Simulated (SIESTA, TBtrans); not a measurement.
# 5 atomic layers of AlP(001), P-terminated, between Pt(100) leads (relaxed at zero bias, lead layers held): electron transport, part 2 of 2

A study of how the conductance of 5 atomic layers of AlP(001), P-terminated, between Pt(100) leads (relaxed at zero bias, lead layers held) changes with the level of theory. The current runs along the third cell vector; the first and last atoms are layers of the leads.

SIESTA 5.4.2 and TBtrans 5.4.2; PBE, numerical atomic orbitals (DZP), PseudoDojo norm-conserving files converted to PSML; other levels are named step by step (the session's first sound run).

So far. Step 3 (Bulk run of the lead): SIESTA lists orbital radii in bohr. The longest on the lead's atoms, 6.39 bohr, is 3.38 Å, so two such orbitals overlap up to 6.77 Å; the nearest atoms of layers two apart are 10.12 Å apart. The projectors of the pseudopotentials let the Hamiltonian reach a little farther than the overlap. Step 4 (Self-consistent junction, 0 V, case PBE, DZP, periodic): This run is periodic; the leads' self-energies come in only at the next step.

### 5. Transmission at zero bias, case PBE, DZP, periodic

This step: PBE, numerical atomic orbitals (DZP), PseudoDojo norm-conserving files converted to PSML; Hamiltonian of the periodic cell between leads' self-energies (TBtrans 5.4.2).

With the Hamiltonian fixed, the transmission follows on an energy grid along the real axis; no further self-consistency is needed.

TBT.fdf

```
TS.Voltage 0 eV
TBT.HS DEV.TSHS
%block TBT.k
  14 0 0 0.0
  0 14 0 0.0
  0 0 1 0.0
%endblock TBT.k
%block TBT.Contour.line
  from -1.02 eV to 1.02 eV
  delta 0.04 eV
  method mid-rule
%endblock TBT.Contour.line
TBT.T.Bulk true
TBT.DOS.Gf true
TBT.T.Eig 0
TBT.Elecs.Eta 0.0001 eV
%include DEV.fdf
```

Command:

```
$ OMP_NUM_THREADS=1 mpirun -n 4 tbtrans TBT.fdf > periodic.tbt0.out
```

Elapsed: 8.2 min, on 4 MPI ranks of Arm Neoverse V1, shared host; peak memory 0.23 GiB.

This step gave:

```
transmission at the Fermi level : 0.3769
open channels of the lead       : 4.118
conductance                     : 0.3829 G₀
conductance per area            : 1.88e14 S/m²
```

One spin. Transmission against energy, zero at the Fermi level:

energy (eV), transmission and a bar from the least value:
```
   -1.000      0.122 #
   -0.960      0.129 ##
   -0.880      0.122 #
   -0.840      0.125 #
   -0.800      0.126 #
   -0.760      0.142 ###
   -0.720      0.127 #
   -0.680      0.111 
   -0.640      0.130 ##
   -0.560      0.139 ###
   -0.520      0.137 ##
   -0.440      0.150 ####
   -0.400      0.179 ######
   -0.360      0.212 #########
   -0.280      0.236 ############
   -0.240      0.279 ################
   -0.200      0.302 ##################
   -0.120      0.368 ########################
   -0.080      0.416 ############################
   -0.040      0.350 ######################
    0.000      0.377 #########################
    0.040      0.400 ###########################
    0.080      0.435 ##############################
    0.120      0.398 ###########################
    0.200      0.363 #######################
    0.240      0.363 #######################
    0.280      0.358 #######################
    0.360      0.351 ######################
    0.400      0.287 ################
    0.440      0.243 ############
    0.520      0.207 #########
    0.560      0.216 ##########
    0.640      0.203 #########
    0.680      0.222 ##########
    0.720      0.237 ############
    0.800      0.218 ##########
    0.840      0.232 ###########
    0.880      0.213 ##########
    0.960      0.230 ###########
    1.000      0.230 ###########
```

At the mean Fermi level; k in fractions of b1, b2. Transmission by k, the first 40 of 100 rows:

```
      k1       k2    weight        t
 -0.4286        0    0.0102  0.09924
 -0.3571        0    0.0102   0.1172
 -0.2857        0    0.0102   0.1834
 -0.2143        0    0.0102   0.2831
 -0.1429        0    0.0102   0.3518
-0.07143        0    0.0102   0.4488
       0        0  0.005102   0.7589
     0.5        0  0.005102  0.09906
 -0.4286  0.07143    0.0102    0.216
 -0.3571  0.07143    0.0102   0.2666
 -0.2857  0.07143    0.0102      0.4
 -0.2143  0.07143    0.0102   0.8931
 -0.1429  0.07143    0.0102  0.01614
-0.07143  0.07143    0.0102   0.3547
       0  0.07143    0.0102   0.4388
 0.07143  0.07143    0.0102   0.3547
  0.1429  0.07143    0.0102  0.01614
  0.2143  0.07143    0.0102   0.8931
  0.2857  0.07143    0.0102      0.4
  0.3571  0.07143    0.0102   0.2666
  0.4286  0.07143    0.0102    0.216
     0.5  0.07143    0.0102   0.2051
 -0.4286   0.1429    0.0102   0.1473
 -0.3571   0.1429    0.0102   0.2138
 -0.2857   0.1429    0.0102   0.5878
 -0.2143   0.1429    0.0102   0.9693
 -0.1429   0.1429    0.0102   0.6674
-0.07143   0.1429    0.0102  0.01477
       0   0.1429    0.0102   0.3274
 0.07143   0.1429    0.0102  0.01477
  0.1429   0.1429    0.0102   0.6674
  0.2143   0.1429    0.0102   0.9693
  0.2857   0.1429    0.0102   0.5878
  0.3571   0.1429    0.0102   0.2138
  0.4286   0.1429    0.0102   0.1473
     0.5   0.1429    0.0102   0.1282
 -0.4286   0.2143    0.0102  7.41e-4
 -0.3571   0.2143    0.0102   0.1902
 -0.2857   0.2143    0.0102   0.7202
 -0.2143   0.2143    0.0102   0.9831
```

Mulliken DOS an atom, one spin over height of the atomic layer and energy from the Fermi level.

Values in states/eV, 22 rows by 10 columns, each cell a mean:
```
0.17 0.17 0.15 0.09 0.06 0.09 0.15 0.16 0.15 0.13
0.19 0.19 0.18 0.10 0.07 0.10 0.17 0.19 0.17 0.14
0.20 0.19 0.16 0.09 0.06 0.09 0.16 0.19 0.18 0.17
0.23 0.20 0.16 0.09 0.06 0.09 0.16 0.19 0.21 0.21
0.24 0.20 0.15 0.08 0.06 0.08 0.16 0.20 0.22 0.18
0.23 0.22 0.16 0.08 0.06 0.08 0.16 0.21 0.21 0.16
0.35 0.26 0.19 0.12 0.07 0.12 0.19 0.27 0.28 0.29
0.42 0.33 0.23 0.15 0.08 0.15 0.23 0.33 0.39 0.42
0.54 0.33 0.20 0.14 0.07 0.14 0.20 0.33 0.53 0.57
0.68 0.39 0.19 0.14 0.07 0.14 0.19 0.42 0.61 0.89
1.05 0.48 0.20 0.16 0.08 0.16 0.18 0.44 0.81 1.00
1.12 0.50 0.19 0.15 0.08 0.15 0.18 0.50 0.90 1.20
0.99 0.57 0.17 0.16 0.08 0.16 0.17 0.55 0.90 1.26
0.96 0.50 0.15 0.14 0.07 0.15 0.15 0.50 0.86 1.16
0.96 0.52 0.14 0.13 0.06 0.13 0.14 0.51 0.84 0.97
0.90 0.49 0.13 0.11 0.05 0.11 0.13 0.47 0.80 0.79
0.88 0.45 0.13 0.11 0.05 0.10 0.13 0.42 0.81 0.77
0.94 0.48 0.12 0.09 0.04 0.09 0.12 0.46 0.86 0.79
0.82 0.41 0.11 0.08 0.04 0.08 0.11 0.40 0.75 0.58
0.84 0.45 0.11 0.08 0.04 0.08 0.11 0.46 0.82 0.53
0.80 0.45 0.11 0.07 0.04 0.07 0.11 0.45 0.80 0.57
0.78 0.45 0.12 0.07 0.05 0.07 0.12 0.45 0.76 0.60
```
Columns: height of the atomic layer (Å) from 8.93 to 23.4 (not evenly spaced); rows upwards: energy from the Fermi level (eV) from -1 to 1.

One spin. Open channels of the lead against energy, zero at the Fermi level:

energy (eV), open channels of the lead and a bar from the least value:
```
   -1.000       3.94 #####################
   -0.960       3.92 ####################
   -0.880       3.98 #####################
   -0.840       3.83 ####################
   -0.800       3.92 ####################
   -0.720       4.00 #####################
   -0.680       3.92 ####################
   -0.640       4.12 ######################
   -0.560       4.46 #########################
   -0.520       4.26 #######################
   -0.440       4.26 #######################
   -0.400       4.26 #######################
   -0.360       4.38 ########################
   -0.280       4.67 ###########################
   -0.240       4.79 ############################
   -0.200       5.02 ##############################
   -0.120       4.89 #############################
   -0.080       4.75 ############################
   -0.040       4.44 #########################
    0.000       4.12 ######################
    0.040       3.74 ###################
    0.080       3.53 #################
    0.120       3.07 #############
    0.200       2.47 ########
    0.240       2.45 ########
    0.280       2.37 #######
    0.360       1.88 ###
    0.400       1.86 ##
    0.440       1.87 ###
    0.520       1.58 
    0.560       1.58 
    0.640       1.70 #
    0.680       1.74 #
    0.720       1.78 ##
    0.800       1.70 #
    0.840       1.70 #
    0.880       1.70 #
    0.960       1.70 #
    1.000       1.70 #
```

One spin; device region. Table of density of states, device by energy, zero at the Fermi level; read off at these points:

```
energy (eV)  density of states, device (states/eV)
     -1.000                                   5.98
     -0.920                                   7.01
     -0.880                                   6.15
     -0.800                                   6.34
     -0.760                                   6.93
     -0.720                                   6.13
     -0.640                                   7.26
     -0.600                                   7.90
     -0.520                                   7.30
     -0.440                                   6.99
     -0.360                                   7.88
     -0.320                                   8.36
     -0.240                                   8.52
     -0.160                                   9.58
     -0.120                                   8.92
     -0.080                                   9.63
     -0.040                                   7.82
      0.000                                   11.2
      0.040                                   7.98
      0.120                                   7.10
      0.160                                   6.42
      0.240                                   5.25
      0.320                                   4.83
      0.360                                   4.29
      0.440                                   3.23
      0.520                                   2.57
      0.600                                   2.64
      0.640                                   2.50
      0.720                                   2.66
      0.800                                   2.17
      0.880                                   2.10
      0.920                                   2.10
      1.000                                   2.10
```

The conductance is 0.383 G0. By hand: With G0 = 2e²/h = 77.48 µS, G = 0.383 × 77.48 µS = 29.7 µS, a resistance of 33.7 kΩ a cell. Per area that is a resistance of 0.00531 Ω µm², or 4.82 fΩ m² once the contact resistance of the lead's 4.101 channels (thermal mean) is taken off.

### 6. Self-consistent junction, 0 V, case basis SZP

This step: PBE, numerical atomic orbitals (SZP), PseudoDojo norm-conserving files converted to PSML; periodic run of the junction (SIESTA 5.4.2).

Changed here: basis SZP. A smaller basis is cheaper as a rule and a larger one more complete; the conductance shows what that is worth. The electrode was run again at this level first.

DEV.fdf

```
SystemLabel DEV
NumberOfAtoms 31
NumberOfSpecies 3
%block ChemicalSpeciesLabel
  1 78 Pt
  2 15 P
  3 13 Al
%endblock ChemicalSpeciesLabel
LatticeConstant 1.0 Ang
%block LatticeVectors
  3.970000 0.000000 0.000000
  0.000000 3.970000 0.000000
  0.000000 0.000000 32.308392
%endblock LatticeVectors
AtomicCoordinatesFormat Ang
%block AtomicCoordinatesAndAtomicSpecies
  0.000000 0.000000 0.992500 1
  1.985000 1.985000 0.992500 1
  1.985000 0.000000 2.977500 1
  0.000000 1.985000 2.977500 1
  0.000000 0.000000 4.962500 1
  1.985000 1.985000 4.962500 1
  1.985000 0.000000 6.947500 1
  0.000000 1.985000 6.947500 1
  0.000000 -0.000000 8.958682 1
  1.985000 1.985000 8.899819 1
  1.985000 0.000000 10.963438 1
  0.000000 1.985000 11.027878 1
  0.000000 -0.000000 12.376457 2
  1.985000 0.000000 13.790638 3
  1.985000 1.985000 15.161599 2
  0.000000 1.985000 16.532187 3
  0.000000 0.000000 17.947472 2
  1.985000 0.000000 19.295372 1
  -0.000000 1.985000 19.359198 1
  0.000000 0.000000 21.368843 1
  1.985000 1.985000 21.430544 1
  1.985000 0.000000 23.395348 1
  0.000000 1.985000 23.381078 1
  0.000000 0.000000 25.360892 1
  1.985000 1.985000 25.360892 1
  1.985000 0.000000 27.345892 1
  0.000000 1.985000 27.345892 1
  0.000000 0.000000 29.330892 1
  1.985000 1.985000 29.330892 1
  1.985000 0.000000 31.315892 1
  0.000000 1.985000 31.315892 1
%endblock AtomicCoordinatesAndAtomicSpecies
XC.Functional GGA
XC.Authors PBE
PAO.BasisSize SZP
PAO.EnergyShift 0.01 Ry
PAO.SplitNorm 0.15
Mesh.Cutoff 300 Ry
ElectronicTemperature 300 K
Spin non-polarized
MaxSCFIterations 200
SCF.MustConverge true
SCF.DM.Tolerance 0.0001
SCF.H.Tolerance 0.001 eV
SCF.Mixer.Method Pulay
SCF.Mixer.Weight 0.05
SCF.Mixer.History 10
WriteMullikenPop 1
%block kgrid.MonkhorstPack
  8 0 0 0.0
  0 8 0 0.0
  0 0 2 0.0
%endblock kgrid.MonkhorstPack
%block TS.Elecs
  Left
  Right
%endblock TS.Elecs
%block TS.Elec.Left
  HS ELEC.TSHS
  DM-init bulk
  chemical-potential Left
  semi-inf-direction -A3
  electrode-position 1
  bulk true
  Eta 0.0001 eV
  Out-of-core true
  tbt.Out-of-core false
%endblock TS.Elec.Left
%block TS.Elec.Right
  HS ELEC.TSHS
  DM-init bulk
  chemical-potential Right
  semi-inf-direction +A3
  electrode-position end -1
  bulk true
  Eta 0.0001 eV
  Out-of-core true
  tbt.Out-of-core false
%endblock TS.Elec.Right
%block TS.ChemPots
  Left
  Right
%endblock TS.ChemPots
%block TS.ChemPot.Left
  mu V/2
  contour.eq
    begin
      C-Left
      T-Left
    end
%endblock TS.ChemPot.Left
%block TS.Contour.C-Left
  part circle
  from -120.0 eV + V/2 to -10 kT + V/2
  points 40
  method g-legendre
%endblock TS.Contour.C-Left
%block TS.Contour.T-Left
  part tail
  from prev to inf
  points 10
  method g-fermi
%endblock TS.Contour.T-Left
%block TS.ChemPot.Right
  mu -V/2
  contour.eq
    begin
      C-Right
      T-Right
    end
%endblock TS.ChemPot.Right
%block TS.Contour.C-Right
  part circle
  from -120.0 eV - V/2 to -10 kT - V/2
  points 40
  method g-legendre
%endblock TS.Contour.C-Right
%block TS.Contour.T-Right
  part tail
  from prev to inf
  points 10
  method g-fermi
%endblock TS.Contour.T-Right
TS.Elecs.Neglect.Principal true
TS.Contours.Eq.Pole 2.5 eV
%block TS.Contours.nEq
  neq
%endblock TS.Contours.nEq
%block TS.Contour.nEq.neq
  part line
  from -|V|/2 - 5 kT to |V|/2 + 5 kT
  delta 0.02 eV
  method mid-rule
%endblock TS.Contour.nEq.neq
Diag.ParallelOverK true
SaveElectrostaticPotential true
DM.UseSaveDM true
SolutionMethod diagon
TS.HS.Save true
```

Command:

```
$ OMP_NUM_THREADS=1 mpirun -n 4 siesta DEV.fdf > szp.scf0.out
```

It took 4.4 min on 4 MPI ranks; peak memory 1.2 GiB.

Numbers from this step:

```yaml
free_energy: -93052.3077 eV
fermi_energy: -2.543 eV
orbitals: 383
lead_step: 0.007202 eV
```

Counted from each run's Fermi level, the end layer's on-site energies lie 0.0072 eV from those of the bulk electrode, a small step on average. The largest force on an atom between the electrode layers is 0.34 eV/Å.

### 7. Transmission at zero bias, case basis SZP

This step: PBE, numerical atomic orbitals (SZP), PseudoDojo norm-conserving files converted to PSML; Hamiltonian of the periodic cell between leads' self-energies (TBtrans 5.4.2).

TBT.fdf is that of step 5.

Command:

```
$ OMP_NUM_THREADS=1 mpirun -n 4 tbtrans TBT.fdf > szp.tbt0.out
```

Elapsed: 2.7 min, on 4 MPI ranks; peak memory 0.2 GiB.

Numbers from this step:

- transmission at the Fermi level: 0.3691
- open channels of the lead: 4.175
- conductance: 0.3788 G₀
- conductance per area: 1.86e14 S/m²

One spin. Table of transmission by energy, zero at the Fermi level:

energy (eV), transmission and a bar from the least value:
```
   -1.000      0.130 
   -0.920      0.129 
   -0.800      0.128 
   -0.720      0.134 #
   -0.600      0.145 ##
   -0.520      0.148 ##
   -0.440      0.156 ###
   -0.320      0.231 ###########
   -0.240      0.285 ################
   -0.160      0.348 #######################
   -0.080      0.408 #############################
   -0.040      0.346 #######################
    0.000      0.369 #########################
    0.040      0.406 #############################
    0.080      0.418 ##############################
    0.160      0.380 ##########################
    0.240      0.351 #######################
    0.320      0.347 #######################
    0.440      0.236 ###########
    0.520      0.203 ########
    0.600      0.221 ##########
    0.720      0.230 ###########
    0.800      0.215 #########
    0.920      0.214 #########
    1.000      0.227 ##########
```

The conductance is 0.379 G0, 1.1 % under that of the case PBE, DZP, periodic. Per area that is a resistance of 0.00537 Ω µm², or 4.88 fΩ m² once the contact resistance of the lead's 4.110 channels (thermal mean) is taken off.

### 8. Levels compared

This step: transmission of one junction over levels of basis, functional and code, with cost (SIESTA post-processed).

The levels are set side by side. They share one geometry, unless a row names other leads, so they differ by the settings that each row names.

Times from shared hosts. Ladder, by row:

```
             level  program  T at E_F, sum over listed spins  conductance (G0)  r.m.s. of T(E) from the first row  core-minutes, all zero-bias steps
PBE, DZP, periodic  TBtrans                           0.3769            0.3829                                  0                              68.08
         basis SZP  TBtrans                            0.369            0.3788                           0.008603                              29.56
```

1e-10 stands for smaller values and for energies where a level's lead has no channel. Table of transmission by energy, zero at the Fermi level:

```
energy (eV)  PBE, DZP, periodic  basis SZP
     -1.000               0.122      0.130
     -0.960               0.129      0.126
     -0.880               0.122      0.126
     -0.840               0.125      0.128
     -0.800               0.126      0.128
     -0.760               0.142      0.132
     -0.720               0.127      0.134
     -0.680               0.111      0.130
     -0.640               0.130      0.135
     -0.560               0.139      0.142
     -0.520               0.137      0.148
     -0.440               0.150      0.156
     -0.400               0.179      0.185
     -0.360               0.212      0.214
     -0.280               0.236      0.250
     -0.240               0.279      0.285
     -0.200               0.302      0.314
     -0.120               0.368      0.377
     -0.080               0.416      0.408
     -0.040               0.350      0.346
      0.000               0.377      0.369
      0.040               0.400      0.406
      0.080               0.435      0.418
      0.120               0.398      0.385
      0.200               0.363      0.356
      0.240               0.363      0.351
      0.280               0.358      0.349
      0.360               0.351      0.339
      0.400               0.287      0.277
      0.440               0.243      0.236
      0.520               0.207      0.203
      0.560               0.216      0.208
      0.640               0.203      0.200
      0.680               0.222      0.211
      0.720               0.237      0.230
      0.800               0.218      0.215
      0.840               0.232      0.218
      0.880               0.213      0.206
      0.960               0.230      0.225
      1.000               0.230      0.227
```

### 9. What came out

```yaml
conductance_pbe_dzp_periodic: 0.383 G₀
conductance_basis_szp: 0.379 G₀
largest_force_component_left_on_a_free_atom_in_the_relaxation_shown_at_its_settings: 0.0903 eV/Å
```

What this shows: The conductance is 0.383 G0 by PBE, DZP, periodic and spans 0.379 (basis SZP) to 0.383 G0 (PBE, DZP, periodic) over the 2 levels of the ladder counted here; side tests aren't counted. So the choice hardly matters here. In the case PBE, DZP, periodic the junction passes 9.3 % of what the lead's channels allow. Among rungs that give a conductance the cost spans 30 to 68 core-minutes on shared hosts, where costs within about 30 % count as alike and the number of cycles enters too; among the ladder's rungs the cheapest within 10 % of the conductance by PBE, DZP, periodic is basis SZP, a match at the Fermi level that need not hold over the whole curve. In the case PBE, DZP, periodic T(E) doesn't run one way near the Fermi level; it lies from 0.35 to 0.43 within 0.08 eV. The transverse mesh and the energy step were not refined, so the conductance is not shown to be converged. The barrier is strained to the lead's lattice, with one termination and registry; semilocal functionals give it too small a gap. Spin-orbit coupling is left out. Of the session's 8 records, 1 is not shown: repeated electrode runs and relaxations, cycles of the same form as earlier ones, some side tests of settings, or summaries that rest on unsound runs.

[Logs are printed without paths, hosts, clocks, repeated set-up lines and the standing remarks that a program may print on its own settings, such as how far it seeks lower states.]

[Hosts, paths, dates, database ids (printed as entryN), source tags and the programs' standing remarks are cut or masked in the printed files.]
